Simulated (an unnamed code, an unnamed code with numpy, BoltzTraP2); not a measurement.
# NaTlI2 (invented, CuAu-ordered zincblende type): Seebeck coefficient, 900 K against p-type doping, fitted and tested on a withheld row

System: NaTlI2 (invented, CuAu-ordered zincblende type), 1 Na, 1 Tl and 2 I in the cell, space group P-4m2. Cell as run: a = 5.215, b = 5.215, c = 7.449 Å, angles 90.0, 90.0, 90.0°, 4 atoms. From the study “Carriers in NaTlI2 (invented, CuAu-ordered zincblende type)”.

Method: DFT PBEsol, scalar-relativistic, plane waves, PAW (unnamed code). Settings shared by all rows: cutoff 420 eV. Semilocal functionals usually give gaps that are too small, and light masses that are too light along with them. Spin–orbit coupling is left out, which can shift and split bands of the heavier elements. The structure was built on a prototype and is not known to exist; its stability against other structures was not tested.

Boltzmann transport in rigid bands with a constant relaxation time, without phonon drag. Mean of the diagonal.

Results; the value marked ? is withheld:

```
p-type doping (cm⁻³)  Seebeck coefficient, 900 K (μV/K)
            1.000e17                              912.2
            1.000e18                              713.9
            3.000e18                              619.3
            1.000e19                                  ?
            3.000e19                              422.6
            1.000e20                              323.2
            3.000e20                              238.8
            1.000e21                              157.0
```

**Question.** Fit the rows given and predict the Seebeck coefficient, 900 K at p-type doping = 1.000e19 cm⁻³.

**Law.** For a non-degenerate semiconductor the Seebeck coefficient moves by (k/e) ln 10 = 198 μV/K for each decade of carriers, a straight line in log10 n. Only rows with |S| over 200 μV/K (a picked bound, near the onset of degeneracy) and past any maximum of |S| are used. In symbols, S = c0 + c1 log10 n, with Seebeck coefficient, 900 K in μV/K.

**Fit.** Least squares on 6 rows: the means are 18.9052 for log10 n and 538.333 for the value; the sums about the means are Sxx = 8.62863 and Sxy = -1678.39. So c1 = Sxy/Sxx = -194.515 and c0 = 538.333 − c1 × 18.9052 = 4215.67.

```
p-type doping (cm⁻³)  log10 n  computed     fit  computed − fit
            1.000e17       17     912.2  908.92            3.28
            1.000e18       18     713.9  714.40           -0.50
            3.000e18   18.477     619.3  621.62           -2.32
            3.000e19   19.477     422.6  427.10           -4.50
            1.000e20       20     323.2  325.37           -2.17
            3.000e20   20.477     238.8  232.59            6.21
```

The slope is -195 μV/K a decade, 98 % of the non-degenerate 198.

**Prediction.** At p-type doping = 1.000e19 cm⁻³, log10 n = 19, so the law predicts 519.89 μV/K. The computed value is 516.0 μV/K, 3.89 below the prediction (0.7 % of it). The row lies between fitted rows, so this is an interpolation. The miss is about equal to the rms residual of the fit, 3.65.

Measured cost of this study's runs, whether or not they are used above (unnamed code, PBEsol, NaTlI2, 4 atoms, cutoff 420 eV), all on 2 threads of Intel Xeon Platinum 8375C at 2.90GHz (Ice Lake), shared host:

| run | k-mesh | dense mesh | runs | wall time |
| --- | --- | --- | --- | --- |
| SCF | 4×4×4 | – | 1 | 3 s |
| cell relaxation | 4×4×4 | – | 1 | 18 s |
| cell relaxation | 6×6×4 | – | 2 | 27 to 29 s each |
| SCF | 6×6×4 | – | 2 | 8.8 to 15 s each |
| SCF, dense-mesh levels and bands, from a saved state | 6×6×4 | 12×12×8 | 1 | 35 s |
| SCF and states at listed k-points, from a saved state | 6×6×4 | – | 3 | 9 to 51 s each |

[Launcher and loader lines and one remark on files are left out of these logs.]

[Logs are printed without paths, hosts, clocks, repeated set-up lines and the standing remarks that a program may print on its own settings, such as how far it seeks lower states.]

[Hosts, paths, dates, database ids (printed as entryN), source tags and the programs' standing remarks are cut or masked in the printed files.]
